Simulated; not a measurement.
# Quasiparticle gap of H6PbCNCl3 (Pm), part 2 of 3

Wanted: the gap of H6PbCNCl3 (Pm) with a many-body correction, and the time that it takes.

r2SCAN, then G0W0 on it, plane waves, PAW. Known limits of the many-body steps: finite bands, screening cutoff and k mesh; no spin-orbit coupling in G0W0.

So far. Step 2 (The r2SCAN band structure): Over mesh and path the gap is 2.943 eV, from k = (-0.500, 0.500, 0.500) to k = (-0.500, 0.450, 0.500). The least direct gap found is 2.949 eV, at k = (-0.500, 0.500, 0.500). On the 4×4×4 mesh alone the same run gives 2.949 eV, so that mesh misses an edge of r2SCAN: 2.949 − 2.943 = +0.006 eV.

### Step 3. The quasiparticle correction

G0W0 replaces the xc potential by a self-energy built once from the orbitals of the start. Levels are corrected in the window of bands that the input names, at points of the mesh.

This step: G0W0 on r2SCAN, plane waves, PAW.

input.yaml

```yaml
crystal:
  lattice:
    - [5.752832, 0.0, 0.0]
    - [0.0, 5.764671, 0.0]
    - [-0.002604, 0.0, 5.855201]
  atoms:
    - { symbol: H, position: [0.879476, 0.5, 0.790423] }
    - { symbol: H, position: [0.813252, 0.344072, 0.047387] }
    - { symbol: H, position: [0.813252, 0.655928, 0.047387] }
    - { symbol: H, position: [0.229661, 0.354316, 0.978538] }
    - { symbol: H, position: [0.229661, 0.645684, 0.978538] }
    - { symbol: H, position: [0.170957, 0.5, 0.216412] }
    - { symbol: Pb, position: [0.473988, 0.0, 0.483874] }
    - { symbol: C, position: [0.894268, 0.5, 0.976848] }
    - { symbol: "N", position: [0.144932, 0.5, 0.040731] }
    - { symbol: Cl, position: [0.427891, 0.0, 0.975558] }
    - { symbol: Cl, position: [0.429192, 0.5, 0.520036] }
    - { symbol: Cl, position: [0.971826, 0.0, 0.43966] }
kpoints:
  mp_grid: { grid: [2, 2, 2] }
hamiltonian:
  xc: r2scan
scf:
  occupations: { method: fixed }
gw:
  n_empty_bands: 892
  ecut_chi: 160.0
  qp_bands: [v4, c4]
  qp_kpoints: band_edges
  screening: { model: contour_deformation }
```

The run is started by

```console
$ dft run input.yaml --threads 3 --pin off --max-ram 92160MiB --backend cuda --events-out ev --progress --plain --runs-dir out --devices 1 --max-vram 13GiB
```

Numbers of over 12 decimals in the logs are rounded to 6 here.

The program printed:

```text
GPUs: using 1 of 1 available (devices: 1).
[...]
GPU FFT provider: cuFFT
GPU libraries: cuBLAS 13.8.2, cuFFT 12.4.0, cuSOLVER 12.3.4
Crystal: 12 atoms, lattice volume = 194.177 Å³
Basis set: ecut = 500 eV, 4961 PW (Γ), exchange–correlation on 180×180×180 points (64 copies of the dense FFT grid, shifted against one another)
Bands: 37, of which v1, the nominal top of the filled ones, is band 25 counted from 1 (24 counted from 0)
Symmetry: 2 space group operations
[...]
k-points: 8
[...]
GPU buffer pool allocated for 91125 grid points (all kernels)
[...]
SCF iter   1: F=—  HF=-15911.624266 eV  |F-HF|=—  |Δ(HF+E_count)|=         —  Δρ=5.61e-3  dr2=4.96e-2  dr2_τ=4.46e-1  ethr=1.77e-3  ⟨swp⟩=5.0  Hψ=1197  notcnv=0  defer=77
[...]
SCF iter   7: F=-15911.447651 eV  HF=-15911.447651 eV  |F-HF|=4.80e-8  |Δ(HF+E_count)|=   1.73e-7  Δρ=5.33e-6  dr2=7.97e-8  dr2_τ=6.78e-9  ethr=2.00e-10  ⟨swp⟩=12.8  Hψ=2057  notcnv=0
SCF 1 converged in 7 iterations: F = -15911.447651 eV  dr2 = 7.97e-8
[...]
NSCF: frozen V_eff on 8 k-points
the band table was solved once the SCF had ended and its energy, with any forces and stress, was formed, with the checks that follow a solve (1332 applications of the Hamiltonian). They found nothing against the state; the energy, forces and stress were not computed again (output.eigenvalues in the input reference)
[...]
G₀W₀ screening: q 1/8
[... further progress lines ...]
[...]
SCF converged after 7 iterations
Free energy (F): -15911.447651 eV
[...]
Internal energy: -15911.447651 eV  (E = F + TS)
E sigma→0 (E₀):  -15911.447651 eV
Fermi energy:    1.444790 eV
[...]
--- Band table (eV; the first three rows and the last of 8) ---
  k-point 0: bands = [... 21 lower, -0.5092, -0.3766, -0.0335, -0.0056, 6.3538, 7.3255, 7.5113, 7.9601, ... 8 higher]
  k-point 1: bands = [... 21 lower, -0.3273, -0.3021, -0.0489, 0.1253, 5.0648, 7.2111, 7.4218, 7.7428, ... 8 higher]
  k-point 2: bands = [... 21 lower, -0.3759, -0.2080, -0.0354, 0.1656, 5.2011, 6.9610, 7.5741, 7.7676, ... 8 higher]
  k-point 7: bands = [... 21 lower, -0.3513, 0.1320, 0.1430, 1.4448, 4.3595, 4.3893, 4.6241, 7.7835, ... 8 higher]
--- G₀W₀: contour deformation, 6 samples at zero and on the imaginary axis and 1 off it, 8 q-points, 892 empty bands' worth ---
  eigenvalues of the whole cell's RPA ε∞ on this k-mesh (on a slab, of 1 + 4πα/V) = 3.9271, 4.1477, 4.5296; static W/v taken at q = 0 is 0.237985
  gw.qp_kpoints: band_edges: 8 of 8 stored k-points solved, in 1 pass; an edge of the gap read off the rows below is read off those points alone
    ik  band        ε_KS         Σx   Σc(E_QP)       V_xc       Z   E_QP_lin       E_QP  E_QP is
     0    22     -0.5092   -20.4718     2.9300   -16.3966  0.7479    -1.6875    -1.6544  root
     0    23     -0.3766   -20.4379     2.9190   -16.3754  0.7471    -1.5535    -1.5201  root
     0    24     -0.0335   -20.3737     2.9628   -16.2589  0.7436    -1.2209    -1.1855  root
     0    25     -0.0056   -20.3870     2.9575   -16.2827  0.7432    -1.1876    -1.1524  root
     0    26      6.3538    -4.0923    -3.4615    -7.9182  0.8242     6.7202     6.7181  root
     0    27      7.3255    -8.2487    -3.9337   -12.6734  0.7731     7.8208     7.8165  root
     0    28      7.5113    -8.1495    -3.9728   -12.6284  0.7706     8.0188     8.0175  root
     0    29      7.9601    -7.5743    -3.9045   -11.9707  0.7806     8.4550     8.4521  root
     1    22     -0.3273   -20.5962     2.9298   -16.5136  0.7482    -1.5136    -1.4801  root
     1    23     -0.3021   -20.0704     2.8485   -16.0774  0.7454    -1.4820    -1.4467  root
     1    24     -0.0489   -20.3246     2.9617   -16.2117  0.7435    -1.2355    -1.2001  root
     1    25      0.1253   -20.6863     2.3138   -17.3186  0.7582    -0.9538    -0.9285  root
     1    26      5.0648    -8.5195    -3.6573   -12.6612  0.7939     5.5535     5.5492  root
     1    27      7.2111    -8.6902    -3.9206   -13.1333  0.7730     7.7384     7.7337  root
     1    28      7.4218    -6.7614    -3.7723   -11.0125  0.7897     7.9034     7.9006  root
     1    29      7.7428    -4.9974    -3.6866    -9.2238  0.8131     8.2875     8.2827  root
     2    22     -0.3759   -20.6636     2.9315   -16.5717  0.7499    -1.5696    -1.5363  root
     2    23     -0.2080   -20.0027     2.9497   -15.8832  0.7445    -1.4148    -1.3778  root
     2    24     -0.0354   -20.3802     2.9357   -16.3002  0.7437    -1.2148    -1.1798  root
     2    25      0.1656   -20.8612     2.1883   -17.6455  0.7599    -0.8852    -0.8617  root
     2    26      5.2011    -8.5845    -3.6864   -12.7715  0.7936     5.7064     5.7018  root
     2    27      6.9610    -8.4054    -3.8529   -12.7577  0.7774     7.4665     7.4604  root
     2    28      7.5741    -8.9142    -3.9815   -13.4224  0.7694     8.1033     8.1008  root
     2    29      7.7676    -4.6404    -3.6377    -8.8012  0.8163     8.2954     8.2906  root
     3    22     -0.3701   -20.3505     2.9023   -16.2898  0.7487    -1.5625    -1.5285  root
     3    23     -0.1783   -20.2276     2.9014   -16.1564  0.7475    -1.3837    -1.3481  root
     3    24     -0.1745   -19.9996     2.9125   -15.9196  0.7451    -1.3789    -1.3420  root
     3    25      0.7001   -20.6869     1.7675   -17.9235  0.7687    -0.3159    -0.2959  root
     3    26      4.7201    -8.0644    -3.5929   -12.1133  0.7982     5.1797     5.1760  root
     3    27      4.8109    -8.0316    -3.6085   -12.1066  0.7985     5.2813     5.2774  root
     3    28      7.2475    -8.6848    -3.8686   -13.0643  0.7716     7.7604     7.7583  root
     3    29      8.1638    -5.0810    -3.8894    -9.6758  0.8129     8.8780     8.8691  root
     4    22     -0.4043   -20.6920     2.9013   -16.6268  0.7509    -1.6015    -1.5682  root
     4    23     -0.1385   -20.1546     2.9981   -15.9723  0.7429    -1.3613    -1.3227  root
     4    24     -0.1127   -20.1806     2.9880   -16.0199  0.7427    -1.3231    -1.2853  root
     4    25      0.5423   -20.8819     2.1450   -17.7219  0.7588    -0.4959    -0.4726  root
     4    26      5.2481    -8.5414    -3.6584   -12.6909  0.7952     5.7435     5.7392  root
     4    27      6.6545    -5.1316    -3.7104    -9.3831  0.8169     7.2005     7.1955  root
     4    28      7.1491    -8.3916    -3.8996   -12.8059  0.7728     7.6657     7.6639  root
     4    29      7.1604    -8.6236    -3.9292   -13.0832  0.7723     7.6925     7.6908  root
[...]
6    26      4.7695    -7.9793    -3.6108   -12.0556  0.7994     5.2388     5.2351  root
     6    27      4.9274    -8.0462    -3.6100   -12.1220  0.7993     5.3969     5.3931  root
     6    28      6.7883    -8.6756    -3.8395   -13.0300  0.7773     7.3091     7.3031  root
     6    29      7.7561    -5.7670    -3.9014   -10.3791  0.8116     8.4756     8.4667  root
     7    22     -0.3513   -20.6710     2.8934   -16.6258  0.7505    -1.5354    -1.5031  root
     7    23      0.1320   -20.6931     2.9168   -16.6303  0.7463    -1.0474    -1.0139  root
     7    24      0.1430   -20.7082     2.9151   -16.6443  0.7467    -1.0394    -1.0059  root
     7    25      1.4448   -20.6145     1.4473   -18.1980  0.7741     0.4578     0.4756  root
     7    26      4.3595    -7.4594    -3.5564   -11.4479  0.8030     4.7948     4.7916  root
     7    27      4.3893    -7.3876    -3.5599   -11.3833  0.8040     4.8283     4.8251  root
     7    28      4.6241    -7.5994    -3.5532   -11.5821  0.8035     5.0567     5.0536  root
     7    29      7.7835    -4.1091    -3.6744    -8.3514  0.8197     8.3569     8.3514  root
```

The job ended after 25 s (1 × NVIDIA H100 80GB HBM3 (shared by 6 runs) with 3 threads of AMD EPYC 7R13 (Zen 3), shared host; peak memory 2.9 GiB; 41 s of CPU time).

Numbers from this step:

```
bands summed                                    : 917
RPA ε∞ on this mesh (eigenvalues)               : 3.927, 4.148, 4.530
plane waves in the screening matrix             : 897
q-points in the mesh                            : 8
G0W0 gap over the corrected points              : 4.316 eV
k of the valence top                            : -0.5, -0.5, -0.5
k of the conduction bottom                      : -0.5, -0.5, -0.5
starting gap on the mesh                        : 2.915 eV
Z at the valence top                            : 0.7741
Z at the conduction bottom                      : 0.8030
least direct G0W0 gap over the corrected points : 4.316 eV
```

Over all 8 irreducible mesh points the G0W0 gap is 4.316 eV, direct, at k = (-0.500, -0.500, -0.500). The r2SCAN gap of this run on the mesh is 2.915 eV. The two states that bound the G0W0 gap lie that far apart at the start, so the correction of the gap is 4.316 − 2.915 = +1.401 eV. The start of this run differs from the step before in mesh (4×4×4 and 2×2×2).

Labels follow the order of the start: v1 is the top filled band, c1 the lowest empty one; levels that stay degenerate share a row, the window can cut a multiplet, doubted levels are not marked in this list, bands outside the window were not corrected, and the list may be a part of the corrected levels. The levels before and after the correction (eV, zero at the valence-band top of each column):

|  | conduction bottom | valence top |
| --- | --- | --- |
| Kohn-Sham | 2.91 | 0.00 |
| G0W0 | 4.32 | 0.00 |

|  | level | occupation | energy (eV) |
| --- | --- | --- | --- |
| Kohn-Sham | (-0.5 -0.5 -0.5) v4 | 2 | -1.796 |
| Kohn-Sham | (-0.5 -0.5 -0.5) v3 | 2 | -1.313 |
| Kohn-Sham | (-0.5 -0.5 -0.5) v2 | 2 | -1.302 |
| Kohn-Sham | (-0.5 -0.5 -0.5) v1 | 2 | 0.000 |
| Kohn-Sham | (-0.5 -0.5 -0.5) c1 | 0 | 2.915 |
| Kohn-Sham | (-0.5 -0.5 -0.5) c2 | 0 | 2.945 |
| Kohn-Sham | (-0.5 -0.5 -0.5) c3 | 0 | 3.179 |
| Kohn-Sham | (-0.5 -0.5 -0.5) c4 | 0 | 6.339 |
| G0W0 | (-0.5 -0.5 -0.5) v4 | 2 | -1.979 |
| G0W0 | (-0.5 -0.5 -0.5) v3 | 2 | -1.490 |
| G0W0 | (-0.5 -0.5 -0.5) v2 | 2 | -1.482 |
| G0W0 | (-0.5 -0.5 -0.5) v1 | 2 | 0.000 |
| G0W0 | (-0.5 -0.5 -0.5) c1 | 0 | 4.316 |
| G0W0 | (-0.5 -0.5 -0.5) c2 | 0 | 4.349 |
| G0W0 | (-0.5 -0.5 -0.5) c3 | 0 | 4.578 |
| G0W0 | (-0.5 -0.5 -0.5) c4 | 0 | 7.876 |

The parts of the quasiparticle energy for the two states that bound the G0W0 gap, in eV on the run's own scale (QP = start + Σx + Σc − Vxc, with Σc at the quasiparticle energy):

| edge | k | band | start | Σx | Σc | Vxc | Z | QP |
| --- | --- | --- | --- | --- | --- | --- | --- | --- |
| valence top | (-0.500, -0.500, -0.500) | 25 | 1.445 | −20.614 | 1.447 | −18.198 | 0.774 | 0.476 |
| conduction bottom | (-0.500, -0.500, -0.500) | 26 | 4.359 | −7.459 | −3.556 | −11.448 | 0.803 | 4.792 |

(Part 2 of 3 ends here.)

[Paths, hosts, dates, memory and timing lines, banners, echoed tables and standing remarks are left out of the program output.]

[Logs are printed without paths, hosts, clocks, repeated set-up lines and the standing remarks that a program may print on its own settings, such as how far it seeks lower states.]

[Runs of the session that timed out or met a known fault of the program may be left out.]

[Cells called generated may have been cut or substituted from an entry of the Crystallography Open Database or the Materials Project.]

[Hosts, paths, dates, database ids (printed as entryN), source tags and the programs' standing remarks are cut or masked in the printed files.]

[Where an RPA ε∞ is given, it is that of the G0W0 mesh and is not shown converged in it. Names of k-points follow the symmetry that the program found, which can be lower than the space group named. Band edges on a path are those of the sampled points; other points can move an edge, and change direct to indirect where valleys lie close.]

[Hybrid gaps are those of their k-mesh and are not shown converged in it.]
